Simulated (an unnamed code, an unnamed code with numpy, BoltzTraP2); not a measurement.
# K3OF (invented, antiperovskite type): band edges, effective masses and transport

How do electrons and holes move in K3OF (invented, antiperovskite type)? Find the band edges, their curvature and the transport coefficients against doping.

Program: the unnamed code. Level of theory: DFT PBEsol, scalar-relativistic, plane waves, PAW. Results are calculated unless marked as measured.

Report form: the programs' logs are mostly left out.

## (1) Starting point

Symmetry: Pm-3m, No. 221, cubic system. Conventional cell: a = 5.560 Å, b = 5.560 Å, c = 5.560 Å, α = 90.00°, β = 90.00°, γ = 90.00°. F has 12 K at 3.93 Å nearest. Nearest to O lie 6 K at 2.78 Å. Nearest to K lie 2 O at 2.78 Å. Farther neighbours and most contacts between anions are not listed.

## (2) A first look on a coarse mesh

A cheap first run: it tells metal from semiconductor and sets the mesh and the occupations of what follows.

Contents of input.yaml:

```yaml
crystal:
  lattice:
    - [5.56, 0.0, 0.0]
    - [0.0, 5.56, 0.0]
    - [0.0, 0.0, 5.56]
  atoms:
    - { symbol: F, position: [0.0, 0.0, 0.0] }
    - { symbol: O, position: [0.5, 0.5, 0.5] }
    - { symbol: K, position: [0.5, 0.5, 0.0] }
    - { symbol: K, position: [0.5, 0.0, 0.5] }
    - { symbol: K, position: [0.0, 0.5, 0.5] }
kpoints:
  mp_grid: { grid: [4, 4, 4] }
hamiltonian:
  xc: pbesol
scf:
  occupations: { method: gaussian, width: 0.1 }
output:
  forces: true
  stress: true
  eigenvalues: true
```

On the command line:

```sh
$ dft run input.yaml --threads 4 --pin off --max-ram 9216MiB --backend cpu --events-out ev --progress --plain --runs-dir out
```

Wall time 0.7 s (4 threads of Intel Xeon Platinum 8488C (Sapphire Rapids), shared host); peak memory 0.48 GiB.

This step gave:

```yaml
free_energy: -5910.9377 eV
pressure: -3.421 GPa
energy_per_atom: -1182.1875 eV
volume_per_atom: 34.38 Å³
vbm_k: 0, 0, 0
cbm_k: 0, 0, 0
gap_on_the_ground_state_mesh: 0.8971 eV
direct_gap_on_the_ground_state_mesh: 0.8971 eV
```

The cell starts stretched (-3.4 GPa), and the mesh shows a gap of 0.90 eV.

## (3) Relaxation

Band edges move by tens of meV for each per cent of volume, so cell and ions are relaxed before anything is read from the bands.

input.yaml, the sections that differ from step 2:

```yaml
kpoints:
  mp_grid: { grid: [6, 6, 6] }
scf:
  occupations: { method: gaussian, width: 0.02 }
output:
  forces: true
  stress: true
  eigenvalues: true
  write_density: true
  write_potential: true
  elf: true
  volumetric_format: npy
relax:
  adjacent_minimum: "off"
  f_tol: 0.005
  max_steps: 80
  cell: { stress_tol: 0.05 }
# crystal, hamiltonian: as in step 2
```

Run time: 9.6 s. Hardware: 4 threads; peak memory 0.56 GiB; 33 s of CPU time.

Step by step:

| step | energy less that of the first step (eV) | largest force component (eV/Å) | pressure (GPa) | volume (Å³) |
| --- | --- | --- | --- | --- |
| 1 | 0.0000 | 0.0000 | -3.42 | 171.88 |
| 2 | -0.4545 | 0.0000 | -2.16 | 147.95 |
| 3 | -0.6158 | 0.0000 | 0.54 | 126.35 |
| 4 | -0.6157 | 0.0000 | -0.12 | 130.15 |
| 5 | -0.6169 | 0.0000 | 0.00 | 129.43 |
| 6* | -0.6054 | 0.0000 | -0.21 | 129.43 |
| 7 | -0.6077 | 0.0000 | 0.02 | 128.17 |
| 8* | -0.6063 | 0.0000 | 0.00 | 128.17 |

Relaxation steps marked * repeat the geometry before them on a plane-wave basis chosen anew for their cell, so energy and pressure can jump there.

The run keeps the 48 symmetry operations that it works with, so distortions that break them were not tested.

| conventional cell, symmetrised | before | after | change |
| --- | --- | --- | --- |
| a (Å) | 5.560 | 5.042 | -9.3 % |
| b (Å) | 5.560 | 5.042 | -9.3 % |
| c (Å) | 5.560 | 5.042 | -9.3 % |
| volume (Å³/atom) | 34.38 | 25.63 | -25.4 % |

Final coordinates:

```xyz
5
Lattice="5.0419 0.0000 0.0000 0.0000 5.0419 0.0000 0.0000 0.0000 5.0419" Properties=species:S:1:pos:R:3 pbc="T T T"
F     0.0000    0.0000    0.0000
O     2.5210    2.5210    2.5210
K     2.5210    2.5210    0.0000
K     2.5210    0.0000    2.5210
K     0.0000    2.5210    2.5210
```

This step gave:

- free energy: -5911.5447 eV
- pressure: 0.004691 GPa
- energy per atom: -1182.3089 eV
- volume per atom: 25.63 Å³
- gap on the ground-state mesh: 0.9350 eV
- direct gap on the ground-state mesh: 0.9350 eV

Valence density in the ac plane at fractional y = 0.500, with atoms of O and K within 0.2 Å of it. It is the smooth field of the valence electrons, not physical close to the nuclei.

Values in e/Å³, 13 rows by 14 columns, each cell a mean:
```
0.0 0.0 0.0 0.1 0.4 1.7 3.6 4.0 2.8 1.0 0.2 0.0 0.0 0.0
0.0 0.0 0.0 0.0 0.2 0.7 1.5 1.9 1.1 0.4 0.1 0.0 0.0 0.0
0.0 0.0 0.0 0.0 0.1 0.2 0.3 0.4 0.2 0.1 0.0 0.0 0.0 0.0
0.3 0.2 0.1 0.1 0.1 0.2 0.3 0.3 0.2 0.1 0.1 0.1 0.1 0.3
1.9 1.1 0.4 0.1 0.2 0.5 1.1 1.4 0.8 0.3 0.1 0.2 0.7 1.6
4.0 2.8 1.0 0.3 0.3 1.3 4.1 5.3 2.7 0.7 0.2 0.4 1.7 3.6
4.2 3.3 1.2 0.3 0.4 1.7 5.4 6.8 3.5 0.8 0.3 0.5 2.1 4.0
3.1 2.0 0.7 0.2 0.3 0.8 2.4 3.1 1.5 0.5 0.2 0.3 1.2 2.7
0.9 0.5 0.2 0.1 0.1 0.3 0.5 0.6 0.4 0.2 0.1 0.1 0.3 0.7
0.1 0.1 0.0 0.0 0.1 0.1 0.2 0.2 0.2 0.1 0.0 0.0 0.1 0.1
0.0 0.0 0.0 0.0 0.1 0.3 0.7 0.9 0.5 0.2 0.1 0.0 0.0 0.0
0.0 0.0 0.0 0.1 0.3 1.2 2.7 3.1 2.0 0.7 0.1 0.0 0.0 0.0
0.0 0.0 0.0 0.1 0.5 2.1 4.0 4.2 3.3 1.2 0.2 0.0 0.0 0.0
```
Columns run along a (5.0 Å), rows up along c (5.0 Å). Atoms in or near the plane, at fractional coordinates: O at (0.50, 0.50), K at (0.50, 0.00), K at (0.00, 0.50).

Electrostatic potential energy in the ac plane at fractional y = 0.500, with atoms of O and K within 0.2 Å of it. With pseudopotentials it is smooth inside the atoms' cores, unlike the true potential.

Ten even steps from '0' (-46 eV) to '9' (8 eV), each cell a mean:
```
99997400268999
99998744589999
99999988899999
88999999999988
35899987999874
02699721499840
01599610389730
13799953799852
67899999999986
89999999999998
99999876789999
99998521378999
99997300158999
```
Columns run along a (5.0 Å; values clipped at the 3rd and 97th percentile), rows up along c (5.0 Å). Atoms in or near the plane, at fractional coordinates: O at (0.50, 0.50), K at (0.50, 0.00), K at (0.00, 0.50).

ELF in the ac plane at fractional y = 0.500, with atoms of O and K within 0.2 Å of it. It is the smooth field of the valence electrons, not physical close to the nuclei.

Ten even steps from '_' (0.00) to '@' (0.87), each cell a mean:
```
______::##@@@@%%@@@@++______
________==%%@@@@@@**::______
..________..::--::..______..
##++..__..::------::..__--##
@@@@++..--%%@@@@%%**..::%%@@
%%@@##..==@@%%##@@##::==@@@@
##@@%%::==@@##==%%%%::==@@%%
@@@@##..==%%@@@@@@##::--@@@@
@@%%--__--**####**==....**@@
==::______........______..==
________..==####**--________
______..**@@@@@@@@%%==______
______--%%@@%%##@@@@**..____
```
Columns run along a (5.0 Å), rows up along c (5.0 Å). Atoms in or near the plane, at fractional coordinates: O at (0.50, 0.50), K at (0.50, 0.00), K at (0.00, 0.50).

## (4) Relaxation

This relaxation starts from the cell in which the run before ended, with a plane-wave basis chosen for that cell.

Edit input.yaml of step 3 so:

```diff
@@ -2,5 +2,5 @@
   lattice:
-    - [5.56, 0.0, 0.0]
-    - [0.0, 5.56, 0.0]
-    - [0.0, 0.0, 5.56]
+    - [5.0419352997, 0.0, 0.0]
+    - [0.0, 5.0419352997, 0.0]
+    - [0.0, 0.0, 5.0419352997]
   atoms:
```

Elapsed: 1.8 s, on 4 threads; peak memory 0.5 GiB.

Little changed from the start: no atom moved by 0.005 Å and no cell edge by 0.1 %.

Numbers from this step:

```yaml
pressure: 0.004693 GPa
```

## (5) Tight relaxation

The runs that follow take small differences, which need a base closer to rest than an ordinary relaxation gives.

input.yaml, the sections that differ from step 4:

```yaml
scf:
  occupations: { method: fixed }
output:
  forces: true
  stress: true
  eigenvalues: true
relax:
  adjacent_minimum: "off"
  f_tol: 0.001
  max_steps: 60
  cell: { stress_tol: 0.01 }
# crystal, kpoints, hamiltonian: as in step 4
```

Elapsed: 1.9 s, on 4 threads; peak memory 0.51 GiB; 6.5 s of CPU time.

Little changed from the start: no atom moved by 0.005 Å and no cell edge by 0.1 %.

Numbers from this step:

```yaml
pressure: 0.004686 GPa
```

## (6) Band mesh and path

A mesh of 10×10×10 points at fixed density shows where the extrema lie and feeds the interpolation.

input.yaml, the sections that differ from step 5:

```yaml
kpoints:
  mp_grid: { grid: [6, 6, 6] }
  band_path:
    path:
      - [[0.0, 0.0, 0.0], [0.0, 0.5, 0.0], [0.5, 0.5, 0.0], [0.0, 0.0, 0.0], [0.5, 0.5, 0.5], [0.0, 0.5, 0.0]]
      - [[0.5, 0.5, 0.5], [0.5, 0.5, 0.0]]
    npoints: 8
scf:
  occupations: { method: gaussian, width: 0.01 }
  n_extra_bands: 11
output:
  eigenvalues: true
  boltztrap: { nscf_kmesh: [10, 10, 10] }
checkpoint:
  read: start.run
  write: ck
  compress: false
  write_wavefunctions: false
  write_every: 100000
# crystal, hamiltonian: as in step 5
# relax: removed
```

It took 2.5 s on 4 threads; peak memory 0.47 GiB; 8.9 s of CPU time.

Numbers from this step:

* free energy: -5911.5450 eV
* energy per atom: -1182.3090 eV
* gap on the ground-state mesh: 0.9356 eV
* direct gap on the ground-state mesh: 0.9356 eV

The electronic bands at the labelled points (eV, zero at the Fermi level of the run; v1 is the highest filled band, c1 the lowest empty one):

| point | v4 | v3 | v2 | v1 | c1 | c2 | c3 | c4 |
| --- | --- | --- | --- | --- | --- | --- | --- | --- |
| Γ | -3.48 | -0.47 | -0.47 | -0.47 | 0.47 | 3.38 | 3.38 | 4.41 |
| halfway | -3.50 | -0.99 | -0.53 | -0.53 | 1.08 | 3.29 | 3.84 | 4.61 |
| X | -3.51 | -1.43 | -0.58 | -0.58 | 2.23 | 2.48 | 4.53 | 4.89 |
| halfway | -3.52 | -1.47 | -1.08 | -0.64 | 2.61 | 2.93 | 4.38 | 5.16 |
| M | -3.52 | -1.52 | -1.52 | -0.70 | 3.41 | 3.65 | 3.65 | 4.97 |
| halfway | -3.50 | -1.06 | -1.00 | -0.59 | 1.59 | 3.58 | 3.92 | 4.81 |
| Γ | -3.48 | -0.47 | -0.47 | -0.47 | 0.47 | 3.38 | 3.38 | 4.41 |
| halfway | -3.53 | -1.13 | -1.07 | -1.07 | 2.03 | 3.99 | 3.99 | 4.42 |
| R | -3.54 | -1.67 | -1.67 | -1.67 | 3.27 | 4.51 | 4.51 | 4.51 |
| halfway | -3.52 | -1.53 | -1.15 | -1.13 | 2.89 | 3.33 | 4.44 | 4.71 |
| X | -3.51 | -1.43 | -0.58 | -0.58 | 2.23 | 2.48 | 4.53 | 4.89 |
| jump to R | -3.54 | -1.67 | -1.67 | -1.67 | 3.27 | 4.51 | 4.51 | 4.51 |
| halfway | -3.53 | -1.59 | -1.59 | -1.20 | 3.35 | 3.97 | 3.97 | 4.73 |
| M | -3.52 | -1.52 | -1.52 | -0.70 | 3.41 | 3.65 | 3.65 | 4.97 |

On this path the gap is direct, 0.94 eV, with the valence top at Γ and the conduction bottom at Γ.

## (7) Curvature at the band edges

The curvature is taken from levels at small steps around each extremum, in 13 directions and at two step lengths.

input.yaml, the sections that differ from step 6:

```yaml
kpoints:
  mp_grid: { grid: [6, 6, 6] }
output:
  eigenvalues: true
  eigenstates:
    kpoints:
      - [0.0, 0.0, 0.0]
      - [0.006419591, 0.0, 0.0]
      - [0.0, 0.006419591, 0.0]
      - [0.0, 0.0, 0.006419591]
      - [0.004539337, 0.004539337, 0.0]
      - [0.004539337, -0.004539337, 0.0]
      - [0.004539337, 0.0, 0.004539337]
      - [0.004539337, 0.0, -0.004539337]
      [... 98 more points cut here ...]
# crystal, hamiltonian, scf, checkpoint: as in step 6
```

Elapsed: 2.9 s, on 4 threads; peak memory 0.54 GiB.

This step gave:

```
gap                             : 0.9356 eV
least direct gap at the extrema : 0.9356 eV
```

Principal masses from central differences at 0.008 and 0.03 1/Å; none where several bands meet, where no mass tensor could be fitted or where the gap at the point is too small for a parabola. Band extrema:

| band | point | k1 | k2 | k3 | valleys in the zone | degeneracy | E - E_VBM (eV) | direct gap there (eV) | m1 (m_e) | m2 (m_e) | m3 (m_e) | DOS mass of one valley (m_e) | conductivity mass (m_e) | non-parabolicity (1/eV) |
| --- | --- | --- | --- | --- | --- | --- | --- | --- | --- | --- | --- | --- | --- | --- |
| conduction | Γ | 0 | 0 | 0 | 1 | 1 | 0.9356 | 0.9356 | 0.478 | 0.478 | 0.478 | 0.478 | 0.478 | - |
| valence | Γ | 0 | 0 | 0 | 1 | 3 | 0 | 0.9356 | - | - | - | - | - | - |

Cartesian directions of the cell. Directional masses, by row:

| band | point | branch from the edge | offset from the edge (eV) | m along 100 (m_e) | m along 010 (m_e) | m along 001 (m_e) | m along 110 (m_e) | m along 101 (m_e) | m along 011 (m_e) | m along 111 (m_e) |
| --- | --- | --- | --- | --- | --- | --- | --- | --- | --- | --- |
| conduction | Γ | 1 | 0 | 0.478 | 0.478 | 0.478 | 0.478 | 0.478 | 0.478 | 0.478 |
| valence | Γ | 1 | 0 | 4.86 | 4.86 | 4.86 | 4.86 | 4.86 | 4.86 | 1.48 |
| valence | Γ | 2 | 0 | 4.86 | 4.86 | 4.86 | 1.1 | 1.1 | 1.1 | 1.48 |
| valence | Γ | 3 | 0 | 0.475 | 0.475 | 0.475 | 0.717 | 0.717 | 0.717 | 0.862 |

Band alignment, in eV, zero at the valence-band maximum:

|  | energy (eV) |
| --- | --- |
| conduction Γ | 0.94 |
| valence Γ | 0.00 |
| valence Γ | 0.00 |
| valence Γ | 0.00 |

The refined gap is 0.936 eV, within a few meV of the value on the ground-state mesh. The valence top is threefold here, which spin–orbit coupling would split.

## (8) Boltzmann transport at constant relaxation time

The bands are interpolated by star functions and summed on a fine mesh. With rigid bands and one relaxation time τ, the Seebeck coefficient is free of τ and the conductivities scale with it.

This step: DFT PBEsol, scalar-relativistic, plane waves, PAW (unnamed code with numpy post-processing).

This step gave:

```
hole density-of-states mass at 300 K     : 5.38 m_e, all valleys
electron density-of-states mass at 300 K : 0.48 m_e, all valleys; rough where light
gap used                                 : 0.9356 eV
```

Rigid bands, constant relaxation time; rows that the mesh does not resolve are left out; x, y and z agree. Transport, by row, the first 40 of 48 rows:

| T (K) | doping (cm^-3, + holes) | mu - E_VBM (eV) | S x (uV/K) | sigma/tau x (1/(Ω m s)) | kappa_e/tau x (W/(m K s)) | S² sigma/tau x (W/(m K² s)) | R_H, B along z (cm³/C) | Lorenz number (1e-8 V²/K²) | conductivity mass (m_e) | minority/majority carriers | mean S with tau ~ 1/DOS (uV/K) |
| --- | --- | --- | --- | --- | --- | --- | --- | --- | --- | --- | --- |
| 300 | -1.00e21 | 1.548 | -17.4 | 4.19e19 | 3.04e14 | 1.27e10 | -0.00624 | 2.42 | 0.673 | 3.10e-27 | -8.5 |
| 300 | -3.00e20 | 1.232 | -37.6 | 1.39e19 | 9.97e13 | 1.97e10 | -0.0208 | 2.38 | 0.607 | 2.10e-21 | -22.2 |
| 300 | -1.00e20 | 1.084 | -69.8 | 5.02e18 | 3.42e13 | 2.45e10 | -0.0624 | 2.27 | 0.561 | 1.90e-18 | -41.1 |
| 300 | -3.00e19 | 0.9977 | -132.2 | 1.60e18 | 9.97e12 | 2.80e10 | -0.208 | 2.07 | 0.527 | 1.80e-16 | -91 |
| 300 | -1.00e19 | 0.9505 | -209.6 | 5.50e17 | 3.21e12 | 2.41e10 | -0.625 | 1.95 | 0.513 | 3.40e-15 | -160.6 |
| 300 | -3.00e18 | 0.9123 | -306.3 | 1.67e17 | 9.47e11 | 1.57e10 | -2.08 | 1.89 | 0.506 | 4.90e-14 | -254.2 |
| 300 | -1.00e18 | 0.8818 | -398.8 | 5.59e16 | 3.14e11 | 8.88e9 | -6.25 | 1.87 | 0.504 | 4.80e-13 | -345.8 |
| 300 | -1.00e17 | 0.8213 | -596.3 | 5.60e15 | 3.13e10 | 1.99e9 | -62.5 | 1.86 | 0.504 | 5.00e-11 | -542.8 |
| 300 | 1.00e17 | 0.2081 | 923.8 | 1.65e15 | 1.04e10 | 1.41e9 | 29.6 | 2.11 | 1.71 | 5.00e-11 | 850.2 |
| 300 | 1.00e18 | 0.1486 | 725.4 | 1.65e16 | 1.04e11 | 8.68e9 | 2.96 | 2.11 | 1.71 | 5.00e-13 | 651.8 |
| 300 | 3.00e18 | 0.1201 | 630.8 | 4.95e16 | 3.13e11 | 1.97e10 | 0.986 | 2.11 | 1.71 | 5.60e-14 | 557.2 |
| 300 | 1.00e19 | 0.0888 | 527.3 | 1.65e17 | 1.05e12 | 4.59e10 | 0.294 | 2.11 | 1.71 | 5.00e-15 | 453.6 |
| 300 | 3.00e19 | 0.0598 | 433.3 | 4.96e17 | 3.14e12 | 9.30e10 | 0.097 | 2.11 | 1.71 | 5.40e-16 | 359.5 |
| 300 | 1.00e20 | 0.0268 | 331.8 | 1.66e18 | 1.06e13 | 1.82e11 | 0.0279 | 2.13 | 1.7 | 4.50e-17 | 257.9 |
| 300 | 3.00e20 | -0.0068 | 243.7 | 4.97e18 | 3.21e13 | 2.95e11 | 0.00833 | 2.15 | 1.7 | 4.10e-18 | 170.1 |
| 300 | 1.00e21 | -0.053 | 160.8 | 1.62e19 | 1.06e14 | 4.20e11 | 0.00191 | 2.17 | 1.73 | 2.10e-19 | 93.4 |
| 600 | -1.00e21 | 1.544 | -34.9 | 4.16e19 | 5.91e14 | 5.07e10 | -0.00625 | 2.37 | 0.677 | 1.10e-13 | -16.8 |
| 600 | -3.00e20 | 1.224 | -73 | 1.38e19 | 1.88e14 | 7.37e10 | -0.0208 | 2.26 | 0.611 | 1.80e-10 | -44.2 |
| 600 | -1.00e20 | 1.068 | -128.3 | 4.91e18 | 6.19e13 | 8.08e10 | -0.0626 | 2.1 | 0.574 | 1.10e-8 | -85.9 |
| 600 | -3.00e19 | 0.9643 | -211.5 | 1.54e18 | 1.81e13 | 6.87e10 | -0.209 | 1.96 | 0.551 | 2.80e-7 | -160.8 |
| 600 | -1.00e19 | 0.8946 | -299.2 | 5.20e17 | 5.94e12 | 4.65e10 | -0.626 | 1.91 | 0.542 | 3.20e-6 | -245 |
| 600 | -3.00e18 | 0.8277 | -400.3 | 1.57e17 | 1.78e12 | 2.51e10 | -2.09 | 1.89 | 0.539 | 3.90e-5 | -344.8 |
| 600 | -1.00e18 | 0.7695 | -493.9 | 5.24e16 | 6.04e11 | 1.28e10 | -6.26 | 1.92 | 0.538 | 3.60e-4 | -438.2 |
| 600 | -1.00e17 | 0.6516 | -669 | 5.48e15 | 1.94e11 | 2.45e9 | -59.2 | 5.89 | - | 0.034 | -632.7 |
| 600 | 1.00e17 | 0.4774 | 813.5 | 1.80e15 | 4.21e11 | 1.19e9 | -4.61 | 38.9 | - | 0.034 | -615.6 |
| 600 | 1.00e18 | 0.3602 | 823.2 | 1.56e16 | 2.01e11 | 1.06e10 | 1.81 | 2.15 | 1.8 | 3.70e-4 | 672.2 |
| 600 | 3.00e18 | 0.3033 | 730.8 | 4.68e16 | 4.80e11 | 2.50e10 | 0.613 | 1.71 | 1.81 | 4.10e-5 | 664.6 |
| 600 | 1.00e19 | 0.241 | 627.4 | 1.56e17 | 1.55e12 | 6.14e10 | 0.184 | 1.66 | 1.81 | 3.70e-6 | 571.5 |
| 600 | 3.00e19 | 0.1839 | 532.9 | 4.68e17 | 4.64e12 | 1.33e11 | 0.0611 | 1.65 | 1.81 | 4.10e-7 | 478.2 |
| 600 | 1.00e20 | 0.1207 | 429.7 | 1.56e18 | 1.54e13 | 2.88e11 | 0.0181 | 1.65 | 1.81 | 3.60e-8 | 376.2 |
| 600 | 3.00e20 | 0.0611 | 336.7 | 4.66e18 | 4.60e13 | 5.28e11 | 0.00583 | 1.65 | 1.82 | 3.80e-9 | 286.3 |
| 600 | 1.00e21 | -0.0105 | 237.8 | 1.53e19 | 1.50e14 | 8.67e11 | 0.00158 | 1.63 | 1.84 | 2.80e-10 | 198.5 |
| 900 | -1.00e21 | 1.537 | -52.1 | 4.12e19 | 8.53e14 | 1.12e11 | -0.00626 | 2.3 | 0.684 | 5.10e-9 | -25.8 |
| 900 | -3.00e20 | 1.21 | -104.4 | 1.37e19 | 2.63e14 | 1.49e11 | -0.0209 | 2.14 | 0.619 | 1.20e-6 | -66.6 |
| 900 | -1.00e20 | 1.04 | -172.7 | 4.80e18 | 8.68e13 | 1.43e11 | -0.0627 | 2.01 | 0.588 | 3.10e-5 | -124.2 |
| 900 | -3.00e19 | 0.9135 | -263.9 | 1.48e18 | 2.61e13 | 1.03e11 | -0.209 | 1.96 | 0.572 | 5.30e-4 | -209.8 |
| 900 | -1.00e19 | 0.8186 | -352.1 | 5.01e17 | 1.01e13 | 6.21e10 | -0.622 | 2.24 | 0.565 | 0.0054 | -298.1 |
| 900 | -3.00e18 | 0.7257 | -428.3 | 1.61e17 | 7.74e12 | 2.96e10 | -1.91 | 5.33 | - | 0.056 | -394.7 |
| 900 | -1.00e18 | 0.6616 | -406.5 | 7.64e16 | 1.20e13 | 1.26e10 | -3.76 | 17.4 | - | 0.29 | -462 |
| 900 | -1.00e17 | 0.6185 | -268.1 | 5.11e16 | 1.69e13 | 3.67e9 | -4.8 | 36.8 | - | 0.88 | -503.5 |

Mean of the diagonal. The Seebeck coefficient by p-type doping:

| p-type doping (cm^-3) | 300 K (μV/K) | 600 K (μV/K) | 900 K (μV/K) |
| --- | --- | --- | --- |
| 1.0e17 | 924 | 814 | -212 |
| 1.0e18 | 725 | 823 | 110 |
| 3.0e18 | 631 | 731 | 528 |
| 1.0e19 | 527 | 627 | 638 |
| 3.0e19 | 433 | 533 | 568 |
| 1.0e20 | 332 | 430 | 468 |
| 3.0e20 | 244 | 337 | 374 |
| 1.0e21 | 161 | 238 | 271 |

The density of states has structure finer than the step of the table below, so its rows give means over 0.1 eV, whole bins alone (the curve runs from -1.5 to 2.42 eV). Peaks (eV: height): -1.02: 9.07, -0.78: 5.61, -0.74: 5.46, -0.16: 8.02.

The density of states by energy, zero at the valence-band maximum; means over each step:

| energy (eV) | density of states (states/eV/cell) |
| --- | --- |
| -1.3 | 0 |
| -1.2 | 0.639 |
| -1.1 | 4.44 |
| -1.0 | 8.57 |
| -0.9 | 5.95 |
| -0.8 | 4.87 |
| -0.7 | 4.26 |
| -0.6 | 3.99 |
| -0.5 | 4.19 |
| -0.4 | 4.47 |
| -0.3 | 5.09 |
| -0.2 | 7.43 |
| -0.1 | 5.36 |
| 0.0 | 0.756 |
| 0.1 | 0 |
| 0.2 | 0 |
| 0.3 | 0 |
| 0.4 | 0 |
| 0.5 | 0 |
| 0.6 | 0 |
| 0.7 | 0 |
| 0.8 | 0 |
| 0.9 | 0.00470 |
| 1.0 | 0.0752 |
| 1.1 | 0.145 |
| 1.2 | 0.194 |
| 1.3 | 0.244 |
| 1.4 | 0.289 |
| 1.5 | 0.333 |
| 1.6 | 0.377 |
| 1.7 | 0.427 |
| 1.8 | 0.486 |
| 1.9 | 0.536 |
| 2.0 | 0.593 |
| 2.1 | 0.643 |
| 2.2 | 0.683 |
| 2.3 | 0.724 |

The hot, lightly doped rows show conduction by both carriers. Its onset is set by the gap, which a semilocal level does not get right.

Settings: bands on 10×10×10 points, 416 star functions (5 a point), sums on 70×70×70; no shift of the gap.

The thermal density-of-states mass of electrons, 0.48 mₑ, agrees with 0.48 mₑ from the curvature and the valley count.

[end of part 1 of 2]

[Launcher and loader lines and one remark on files are left out of these logs.]

[Logs are printed without paths, hosts, clocks, repeated set-up lines and the standing remarks that a program may print on its own settings, such as how far it seeks lower states.]

[Hosts, paths, dates, database ids (printed as entryN), source tags and the programs' standing remarks are cut or masked in the printed files.]
